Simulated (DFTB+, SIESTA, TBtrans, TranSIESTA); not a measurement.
# 2,7-naphthalenedithiolate between two C chains: electron transport, part 3 of 4

Aim: how much does the transmission of 2,7-naphthalenedithiolate between two C chains hang on the level of theory, and what does each level cost? The current runs along the third cell vector; the first and last atoms are layers of the leads.

SIESTA 5.4.2, TranSIESTA 5.4.2, TBtrans 5.4.2, DFTB+ 25.1 with libNEGF and DFTB+ 25.1; PBE, numerical atomic orbitals (DZP), PseudoDojo norm-conserving files converted to PSML; other levels are named step by step (the session's first sound run).

So far, conductance (G₀): step 4 (transmission at zero bias, case PBE, DZP) 0.00148; step 6 (case basis SZ) 0.00146. Also open channels of the lead: step 4 2.00; step 6 2.00.

## Step 8: Transmission at zero bias, case DFTB, mio

Level of this step: DFTB with the mio-1-1 Slater-Koster set, self-consistent charges, non-equilibrium Green functions with a Poisson solver (DFTB+).

Changed here: DFTB, mio. A cheaper Hamiltonian on the same geometry shows what the approximation costs. The hoppings are cut so that a layer touches its neighbours alone. The energy range is centred on the contact run's Fermi level.

Contents of dftb_in.hsd:

```
Geometry = GenFormat {
  <<< "geo.gen"
}
Transport {
  Device {
    AtomRange = 1 34
    FirstLayerAtoms = 1 7 29
  }
  Contact {
    Id = "source"
    AtomRange = 35 46
    Potential [eV] = 0
    Temperature [K] = 300
  }
  Contact {
    Id = "drain"
    AtomRange = 47 58
    Potential [eV] = 0
    Temperature [K] = 300
  }
  Task = UploadContacts {}
}
Hamiltonian = DFTB {
  SCC = Yes
  SccTolerance = 1e-05
  MaxSccIterations = 250
  Mixer = Broyden {
    MixingParameter = 0.05
  }
  SlaterKosterFiles = Type2FileNames {
    Prefix = "skf/"
    Separator = "-"
    Suffix = ".skf"
  }
  MaxAngularMomentum {
    C = "p"
    S = "d"
    H = "s"
  }
  TruncateSKRange = {
    SKMaxDistance [Angstrom] = 5.76
    HardCutoff = Yes
  }
  Filling = Fermi {
    Temperature [K] = 300
  }
  Electrostatics = Poisson {
    PoissonBox [Angstrom] = 19.27 15.07 28.50
    MinimalGrid [Angstrom] = 0.5 0.5 0.5
    PoissonAccuracy = 1e-6
    SavePotential = Yes
  }
  Solver = GreensFunction {
    Delta = 1e-05
    ContourPoints = 20 20
    LowestEnergy [eV] = -40.0
    RealAxisStep [eV] = 0.02
    EnclosedPoles = 3
  }
}
Analysis {
  TunnelingAndDos {
    EnergyRange [eV] = -6.9659 -2.9659
    EnergyStep [eV] = 0.025
    Delta = 1e-05
    Region {
      Atoms = 7:28
      Label = "channel"
    }
  }
}
ParserOptions {
  ParserVersion = 14
}
```

Contents of geo.gen:

```
58 C
  C S H
   1 1     8.524157     4.500000     0.640000
   2 1     8.524157     4.500000     1.920000
   3 1     8.524157     4.500000     3.200000
   4 1     8.524157     4.500000     4.480000
   5 1     8.524157     4.500000     5.760000
   6 1     8.524157     4.500000     7.040000
   7 1     8.524157     4.500000     8.320000
   8 1     8.524157     4.500000     9.600000
   9 2     9.742245     3.433022    10.263566
  10 3    12.569060     3.430152    10.884380
  11 1    10.617995     3.441722    11.812575
  12 1    12.012443     3.435554    11.818777
  13 3    13.798313     3.431807    13.007073
  14 3     8.834436     3.427901    13.020757
  15 1     9.922278     3.437619    13.025540
  16 1    12.710573     3.436008    13.028831
  17 1    12.023502     3.438535    14.251895
  18 1    10.610014     3.438797    14.251895
  19 1    12.710574     3.436012    15.474958
  20 1     9.922279     3.437622    15.478250
  21 3     8.834437     3.427903    15.483034
  22 3    13.798313     3.431810    15.496715
  23 1    12.012444     3.435560    16.685012
  24 1    10.617996     3.441727    16.691214
  25 3    12.569062     3.430159    17.619409
  26 2     9.742248     3.433026    18.240225
  27 1     8.524157     4.500000    18.903790
  28 1     8.524157     4.500000    20.183790
  29 1     8.524157     4.500000    21.463790
  30 1     8.524157     4.500000    22.743790
  31 1     8.524157     4.500000    24.023790
  32 1     8.524157     4.500000    25.303790
  33 1     8.524157     4.500000    26.583790
  34 1     8.524157     4.500000    27.863790
  35 1     8.524157     4.500000    -7.040000
  36 1     8.524157     4.500000    -5.760000
  37 1     8.524157     4.500000    -4.480000
  38 1     8.524157     4.500000    -3.200000
  39 1     8.524157     4.500000    -1.920000
  40 1     8.524157     4.500000    -0.640000
  41 1     8.524157     4.500000   -14.720000
  42 1     8.524157     4.500000   -13.440000
  43 1     8.524157     4.500000   -12.160000
  44 1     8.524157     4.500000   -10.880000
  45 1     8.524157     4.500000    -9.600000
  46 1     8.524157     4.500000    -8.320000
  47 1     8.524157     4.500000    29.143790
  48 1     8.524157     4.500000    30.423790
  49 1     8.524157     4.500000    31.703790
  50 1     8.524157     4.500000    32.983790
  51 1     8.524157     4.500000    34.263790
  52 1     8.524157     4.500000    35.543790
  53 1     8.524157     4.500000    36.823790
  54 1     8.524157     4.500000    38.103790
  55 1     8.524157     4.500000    39.383790
  56 1     8.524157     4.500000    40.663790
  57 1     8.524157     4.500000    41.943790
  58 1     8.524157     4.500000    43.223790
```

Command:

```sh
$ OMP_NUM_THREADS=1 dftb+ > mio11.v0.out
```

The program printed:

```text
|  DFTB+ development version (commit: a23bfb2)
[...]
WARNING!
-> Missing Fermi level - required to be set in solver block or read from a contact shift file
[...]
WARNING!
-> Missing Fermi level - required to be set in solver block or read from a contact shift file
[...]
WARNING!
-> Artificially truncating the SK table, this is normally a bad idea!
[...]
(negf_init) CONTACT INFO #1 "source"
[...]
Potential (with built-in):          0.0000000000 H            0.0000 eV
[...]
iSCC Total electronic   Diff electronic      SCC error
   16   -0.53894684E+02   -0.28189972E-04    0.39744548E-04
[...]
Number of cycles executed =  3/ 60
[...]
iSCC Total electronic   Diff electronic      SCC error
   17   -0.53894692E+02   -0.21572902E-04    0.23041078E-04
[...]
Number of cycles executed =  3/ 60
[...]
iSCC Total electronic   Diff electronic      SCC error
[...]
18   -0.53894707E+02   -0.78831503E-05    0.30638861E-05
[...]
Total Energy:                      -51.2976277952 H        -1395.8795 eV
[...]
CALCULATION OF COHERENT TRANSMISSION: 161 points  parallelized on 1 processes
  contacts:   1  2 current:    0.00000E+00 A
```

Hardware: 1 thread of AMD EPYC 9R45, shared host.

One spin. Table of transmission by energy, zero at the Fermi level:

| energy (eV) | transmission |
| --- | --- |
| -2.000 | 0.754 |
| -1.900 | 0.788 |
| -1.800 | 0.860 |
| -1.700 | 0.969 |
| -1.625 | 1.03 |
| -1.600 | 1.02 |
| -1.500 | 0.781 |
| -1.400 | 0.389 |
| -1.300 | 0.172 |
| -1.200 | 0.0841 |
| -1.100 | 0.0479 |
| -1.000 | 0.0303 |
| -0.900 | 0.0199 |
| -0.800 | 0.0131 |
| -0.700 | 0.00839 |
| -0.600 | 0.00525 |
| -0.500 | 0.00323 |
| -0.400 | 0.00198 |
| -0.300 | 0.00125 |
| -0.200 | 8.3e-4 |
| -0.100 | 6.1e-4 |
| 0.000 | 5.2e-4 |
| 0.100 | 5.1e-4 |
| 0.200 | 5.7e-4 |
| 0.300 | 6.8e-4 |
| 0.400 | 8.6e-4 |
| 0.500 | 0.00114 |
| 0.600 | 0.00154 |
| 0.700 | 0.00217 |
| 0.800 | 0.00318 |
| 0.900 | 0.00490 |
| 1.000 | 0.00801 |
| 1.100 | 0.0142 |
| 1.200 | 0.0277 |
| 1.300 | 0.0623 |
| 1.400 | 0.170 |
| 1.500 | 0.544 |
| 1.600 | 0.999 |
| 1.700 | 0.689 |
| 1.800 | 0.484 |
| 1.900 | 0.423 |
| 2.000 | 0.441 |

The conductance is 5.3e-4 G0, 0.36 times that of the case PBE, DZP. The thermopower is positive, since T(E) falls through the Fermi level. By hand: Mott's formula S = −(π²k²T/3e) d ln T/dE has the factor 7.33 µV/K × eV at 300 K; T(−0.05 eV) = 5.50e-4 and T(+0.05 eV) = 5.05e-4 give a slope of -0.868 per eV and S ≈ 6.36 µV/K, against 6.85 from the full integral.

## Step 9: The junction as a periodic cell, case GFN1-xTB

This step: GFN1-xTB Hamiltonian of the periodic cell between leads' self-energies (DFTB+ 25.1).

Changed here: GFN1-xTB. A cheaper Hamiltonian on the same geometry shows what the approximation costs. The periodic cell gives self-consistent charges, from which the Hamiltonian is then written out; one principal layer of the lead was run in the same way.

Contents of dftb_in.hsd:

```
Geometry = GenFormat {
  <<< "geo.gen"
}
Hamiltonian = xTB {
  Method = "GFN1-xTB"
  SccTolerance = 1e-06
  MaxSccIterations = 300
  Mixer = Broyden {
    MixingParameter = 0.1
  }
  Filling = Fermi {
    Temperature [K] = 300
  }
  KPointsAndWeights = SupercellFolding {
    1 0 0
    0 1 0
    0 0 2
    0.0 0.0 0.0
  }
}
Options {
  WriteChargesAsText = Yes
}
Analysis {
  MullikenAnalysis = Yes
  PrintForces = Yes
}
ParserOptions {
  ParserVersion = 14
}
```

geo.gen: that of step 8 with these lines changed.

```diff
@@ -1,2 +1,2 @@
-58 C
+34 S
   C S H
@@ -36,25 +36,5 @@
   34 1     8.524157     4.500000    27.863790
-  35 1     8.524157     4.500000    -7.040000
-  36 1     8.524157     4.500000    -5.760000
-  37 1     8.524157     4.500000    -4.480000
-  38 1     8.524157     4.500000    -3.200000
-  39 1     8.524157     4.500000    -1.920000
-  40 1     8.524157     4.500000    -0.640000
-  41 1     8.524157     4.500000   -14.720000
-  42 1     8.524157     4.500000   -13.440000
-  43 1     8.524157     4.500000   -12.160000
-  44 1     8.524157     4.500000   -10.880000
-  45 1     8.524157     4.500000    -9.600000
-  46 1     8.524157     4.500000    -8.320000
-  47 1     8.524157     4.500000    29.143790
-  48 1     8.524157     4.500000    30.423790
-  49 1     8.524157     4.500000    31.703790
-  50 1     8.524157     4.500000    32.983790
-  51 1     8.524157     4.500000    34.263790
-  52 1     8.524157     4.500000    35.543790
-  53 1     8.524157     4.500000    36.823790
-  54 1     8.524157     4.500000    38.103790
-  55 1     8.524157     4.500000    39.383790
-  56 1     8.524157     4.500000    40.663790
-  57 1     8.524157     4.500000    41.943790
-  58 1     8.524157     4.500000    43.223790
+  0.0 0.0 0.0
+  17.048313 0.000000 0.000000
+  0.000000 9.000000 0.000000
+  0.000000 0.000000 28.503790
```

Command:

```sh
$ OMP_NUM_THREADS=1 dftb+ > dftb.out
```

The program printed:

```text
|  DFTB+ development version (commit: a23bfb2)
[...]
WARNING!
-> Dipole printed for extended system : value printed is not well defined
[...]
Mode:                        Static calculation
Self consistent charges:     Yes
SCC-tolerance:                 0.100000E-05
Max. scc iterations:                    300
[...]
Electronic solver:           Relatively robust
Mixer:                       Broyden mixer
[...]
-> parametrization:          GFN1-xTB
-> repulsion:                Yes
-> dispersion:               Yes
-> halogen bonding:          Yes
-> electrostatics:           Yes
   -> isotropic:             Yes
   -> anisotropic:           No
   -> third-order:           Yes
[...]
Included shells:             C:  s, p
                             S:  s, p, d
                             H:  s, s2
[...]
***  Geometry step: 0
 iSCC Total electronic   Diff electronic      SCC error
    1   -0.66392425E+02    0.00000000E+00    0.10010636E+01
    2   -0.66413383E+02   -0.66392425E+02    0.89422080E+00
    3   -0.66360176E+02   -0.20958130E-01    0.41077767E+00
    4   -0.66404039E+02    0.53206721E-01    0.21936787E+00
    5   -0.66422405E+02   -0.43862724E-01    0.36557425E-01
    6   -0.66423075E+02   -0.18365963E-01    0.14790452E-01
    7   -0.66423140E+02   -0.66949184E-03    0.48172573E-02
    8   -0.66423157E+02   -0.65636125E-04    0.10357305E-02
    9   -0.66423159E+02   -0.17290763E-04    0.62994911E-03
   10   -0.66423159E+02   -0.11869850E-05    0.33270513E-03
   11   -0.66423159E+02   -0.80771798E-07    0.21403310E-03
   12   -0.66423159E+02   -0.71793480E-07    0.14567258E-03
   13   -0.66423159E+02   -0.20590676E-08    0.63424249E-04
   14   -0.66423159E+02   -0.13173889E-08    0.44519246E-04
   15   -0.66423159E+02   -0.27709746E-09    0.33315152E-04
   16   -0.66423159E+02   -0.32285641E-09    0.20446125E-05
   17   -0.66423159E+02    0.68141048E-09    0.13083267E-05
   18   -0.66423159E+02   -0.17537616E-09    0.13398124E-05
[...]
19   -0.66423159E+02    0.40841996E-10    0.62774625E-07
Total Energy:                      -64.9985812021 H        -1768.7014 eV
Extrapolated to 0K:                -64.9985946568 H        -1768.7018 eV
Total Mermin free energy:          -64.9986081114 H        -1768.7021 eV
```

This step gave:

| Quantity | Value |
| --- | --- |
| Fermi energy | -9.964 eV |

## Step 10: Transmission at zero bias, case GFN1-xTB

Contents of run.py:

```python
import json, re
import numpy as np
from numpy.linalg import inv, eigh, eigvalsh

Ha = 27.211386
n_lead, slices = 6, [0, 6, 28]      # atoms of a principal layer; first atom of each slice of the device
order = list(range(34))      # atoms of the device by height
energies = np.arange(-2.0125, 2.0125 + 1e-9, 0.025)
eta, temperature, mesh, align = 0.0001, 300, (1, 1), True


def read(path):
    """Blocks (atom, neighbour, cell, matrix) of hamreal1.dat or overreal.dat."""
    words = re.sub(r'#.*', '', open(path).read()).split()
    n = int(words[0])
    norb = [int(w) for w in words[3:1 + 3 * n:3]]
    blocks, i = [], 1 + 3 * n
    while i < len(words):
        a, b, cell = int(words[i]) - 1, int(words[i + 2]) - 1, [int(w) for w in words[i + 3:i + 6]]
        m = np.array(words[i + 6:i + 6 + norb[a] * norb[b]], float).reshape(norb[a], norb[b])
        blocks.append((a, b, cell, m))
        i += 6 + m.size
    return np.r_[0, np.cumsum(norb)], blocks


def matrix(data, k, R):
    """The block between cell 0 and cell R along the current, at wave vector k across it."""
    at, blocks = data
    M = np.zeros((at[-1], at[-1]), complex)
    for a, b, c, m in blocks:
        phase = np.exp(2j * np.pi * (k[0] * c[0] + k[1] * c[1]))
        if c[2] == R:
            M[at[a]:at[a + 1], at[b]:at[b + 1]] += m * phase
        if c[2] == -R and a != b:      # a pair of unlike atoms is listed once
            M[at[b]:at[b + 1], at[a]:at[a + 1]] += m.T * phase.conjugate()
    return M


def fermi_level(folder):
    return float(re.search(r'Fermi level:.*H +(\S+) eV', open(folder + '/detailed.out').read())[1])


def surface(a0, a1):
    es, e, a, b = a0.copy(), a0.copy(), a1[0].copy(), a1[1].copy()
    for _ in range(200):
        g = inv(e)
        ag, bg = a @ g, b @ g
        es, e = es - ag @ b, e - ag @ b - bg @ a
        a, b = -ag @ a, -bg @ b
        if abs(a).max() < 1e-11:
            break
    return inv(es)


files = {f: [read(f'{f}/{x}') for x in ('hamreal1.dat', 'overreal.dat')] for f in ('lead', 'device')}
fermi = fermi_level('device')
at = files['device'][0][0]
cut = [np.concatenate([np.arange(at[a], at[a + 1]) for a in order[i:j]]) for i, j in zip(slices, slices[1:] + [len(order)])]
points = [(i, j) for i in range(mesh[0]) for j in range(mesh[1]) if (i, j) <= (-i % mesh[0], -j % mesh[1])]
weights = [(1 if (i, j) == (-i % mesh[0], -j % mesh[1]) else 2) / (mesh[0] * mesh[1]) for i, j in points]
T, N, top, tail, dropped = np.zeros(len(energies)), np.zeros(len(energies)), np.zeros((3, len(energies))), 0.0, 0.0
for (i, j), w in zip(points, weights):
    k = (i / mesh[0], j / mesh[1])
    H, S = Ha * matrix(files['device'][0], k, 0), matrix(files['device'][1], k, 0)
    (H0, H1, H2), (S0, S1) = [Ha * matrix(files['lead'][0], k, R) for R in range(3)], [matrix(files['lead'][1], k, R) for R in range(2)]
    n = len(H0)
    shift = np.mean(np.diag(H)[:n] - np.diag(H0)).real if align else fermi - fermi_level('lead')
    H0, H1, zero = H0 + shift * S0, H1 + shift * S1, fermi_level('lead') + shift
    tail = max(tail, abs(H2).max())
    dropped = max([dropped] + [abs(H[np.ix_(a, b)]).max() for a, b in zip(cut, cut[2:])])
    for m, e in enumerate(energies):
        z = zero + e + 1j * eta
        a0, up, down = z * S0 - H0, z * S1 - H1, z * S1.conj().T - H1.conj().T
        sl, sr = down @ surface(a0, (down, up)) @ up, up @ surface(a0, (up, down)) @ down
        gl, gr = 1j * (sl - sl.conj().T), 1j * (sr - sr.conj().T)
        A = (zero + e) * S - H
        g = g1 = inv(A[np.ix_(cut[0], cut[0])] - sl)
        for a, b in zip(cut, cut[1:]):
            v = A[np.ix_(a, b)]
            g = inv(A[np.ix_(b, b)] - v.conj().T @ g @ v - (sr if b is cut[-1] else 0))
            g1 = -g1 @ v @ g
        x, u = eigh(gl)
        root = u * np.sqrt(x.clip(0))
        t = eigvalsh(root.conj().T @ g1 @ gr @ g1.conj().T @ root)[::-1].clip(0)
        bulk = inv(a0 - sl - sr)
        T[m] += w * t.sum()
        N[m] += w * np.trace(gl @ bulk @ gr @ bulk.conj().T).real
        top[:, m] += w * t[:3]

print(f'orbitals: device {at[-1]}, principal layer {n}; slices {len(cut)}; k points {len(points)}')
print(f'Fermi level of the device cell {fermi:.4f} eV; shift of the lead {shift:.4f} eV; zero of energy (Fermi level of the lead) {zero:.4f} eV')
print(f'largest element left out: past the next layer of the lead {tail:.1e} eV, between slices {dropped:.1e} eV')
print('  E-E_F (eV)   T (one spin)   channels   three largest eigenchannels')
for row in zip(energies, T, N, *top):
    print('%10.3f  %12.4e  %9.4f  %10.3e %10.3e %10.3e' % row)
kT = 8.617333e-5 * temperature
fine = np.linspace(energies[0], energies[-1], 6001)
y = np.exp(np.interp(fine, energies, np.log(T + 1e-30)))
f = 1 / (1 + np.exp(np.clip(fine / kT, -200, 200)))
G = np.trapezoid(y * f * (1 - f) / kT, fine)
seebeck = -np.trapezoid(y * f * (1 - f) / kT * fine, fine) / (G * temperature) * 1e6
print(f'conductance at {temperature} K: {G:.5g} G0 a cell; thermopower {seebeck:.4g} uV/K')
json.dump(dict(E=energies.tolist(), T=T.tolist(), N=N.tolist(), top=top.tolist(), G=G, seebeck=seebeck, tail=tail, dropped=dropped,
               shift=shift, orbitals=int(at[-1]), lead=n), open('result.json', 'w'))
```

device/dftb_in.hsd, as its differences from dftb_in.hsd of step 9:

```diff
@@ -19,9 +19,7 @@
   }
+  ReadInitialCharges = Yes
 }
 Options {
-  WriteChargesAsText = Yes
-}
-Analysis {
-  MullikenAnalysis = Yes
-  PrintForces = Yes
+  ReadChargesAsText = Yes
+  WriteRealHS = Yes
 }
```

Command:

```sh
$ (cd lead && OMP_NUM_THREADS=1 dftb+ > dump.out)
$ (cd device && OMP_NUM_THREADS=1 dftb+ > dump.out)
$ OMP_NUM_THREADS=1 python run.py
```

The program printed:

```text
orbitals: device 134, principal layer 24; slices 3; k points 1
Fermi level of the device cell -9.9641 eV; shift of the lead 0.1921 eV; zero of energy (Fermi level of the lead) -9.9622 eV
largest element left out: past the next layer of the lead 5.6e-10 eV, between slices 0.0e+00 eV
  E-E_F (eV)   T (one spin)   channels   three largest eigenchannels
    -2.013    6.7127e-01     1.9995   6.361e-01  3.522e-02  2.659e-18
    -1.988    6.7287e-01     1.9995   6.388e-01  3.408e-02  9.583e-25
    -1.963    6.7770e-01     1.9995   6.447e-01  3.301e-02  1.298e-24
    -1.938    6.8601e-01     1.9995   6.540e-01  3.202e-02  1.123e-24
    -1.913    6.9814e-01     1.9995   6.671e-01  3.109e-02  5.979e-17
[... further lines left out ...]
     1.912    3.0511e-01     1.9997   3.051e-01  1.937e-05  5.637e-17
     1.937    3.4344e-01     1.9997   3.434e-01  2.008e-05  1.502e-21
     1.962    3.8902e-01     1.9997   3.890e-01  2.082e-05  1.236e-17
     1.987    4.4288e-01     1.9997   4.429e-01  2.157e-05  1.269e-17
     2.012    5.0580e-01     1.9997   5.058e-01  2.234e-05  6.144e-17
conductance at 300 K: 0.00037345 G0 a cell; thermopower 31.71 uV/K
```

One spin. The transmission by energy, zero at the Fermi level:

energy (eV), log10 transmission and a bar from the least value:
```
   -1.988       -0.2 #############################
   -1.812       -0.1 #############################
   -1.663        0.0 ##############################
   -1.613        0.0 ##############################
   -1.413       -0.7 ########################
   -1.212       -1.4 ###################
   -1.012       -1.7 ################
   -0.812       -2.0 ##############
   -0.613       -2.3 ###########
   -0.412       -2.6 #########
   -0.212       -3.0 #####
   -0.013       -3.4 ##
    0.212       -3.7 
    0.412       -3.4 ##
    0.613       -3.0 #####
    0.812       -2.5 ##########
    0.988       -1.8 ###############
    1.212       -0.3 ###########################
    1.262        0.0 ##############################
    1.413       -0.6 #########################
    1.613       -0.8 #######################
    1.788       -0.7 ########################
    1.988       -0.4 ###########################
```

The conductance is 3.7e-4 G0, 0.25 times that of the case PBE, DZP. The largest eigenchannels at the Fermi level pass 3.3e-4 and 3.6e-5. The thermopower is positive, since T(E) falls through the Fermi level.

## Step 11: The junction as a periodic cell, case GFN2-xTB

This step: GFN2-xTB Hamiltonian of the periodic cell between leads' self-energies (DFTB+ 25.1).

Changed here: GFN2-xTB. A cheaper Hamiltonian on the same geometry shows what the approximation costs.

dftb_in.hsd: that of step 9 with these lines changed.

```diff
@@ -4,3 +4,3 @@
 Hamiltonian = xTB {
-  Method = "GFN1-xTB"
+  Method = "GFN2-xTB"
   SccTolerance = 1e-06
```

geo.gen is that of step 9.

Command:

```sh
$ OMP_NUM_THREADS=1 dftb+ > dftb.out
```

The program printed:

```text
|  DFTB+ development version (commit: a23bfb2)
[...]
WARNING!
-> Dipole printed for extended system : value printed is not well defined
[...]
Mode:                        Static calculation
Self consistent charges:     Yes
SCC-tolerance:                 0.100000E-05
Max. scc iterations:                    300
[...]
Electronic solver:           Relatively robust
Mixer:                       Broyden mixer
[...]
-> parametrization:          GFN2-xTB
-> repulsion:                Yes
-> dispersion:               Yes
[...]
5   -0.66087410E+02   -0.93016026E-02    0.82927717E-01
[... further lines left out ...]
   19   -0.66088757E+02    0.69676905E-06    0.13679676E-04
[...]
20   -0.66088757E+02    0.69365356E-07    0.97942254E-05
   21   -0.66088757E+02    0.16481134E-06    0.39917142E-05
   22   -0.66088757E+02    0.10213033E-06    0.16609068E-05
[...]
23   -0.66088757E+02   -0.83192617E-08    0.99493409E-06
Total Energy:                      -64.6234687969 H        -1758.4941 eV
Extrapolated to 0K:                -64.6235068200 H        -1758.4951 eV
Total Mermin free energy:          -64.6235448431 H        -1758.4961 eV
```

Numbers from this step:

```
Fermi energy : -9.317 eV
```

[end of part 3 of 4]

[Logs are printed without paths, hosts, clocks, repeated set-up lines and the standing remarks that a program may print on its own settings, such as how far it seeks lower states.]

[Hosts, paths, dates, database ids (printed as entryN), source tags and the programs' standing remarks are cut or masked in the printed files.]

[The hand estimate by Mott's formula is printed only where it lies within 25 % of the full integral.]
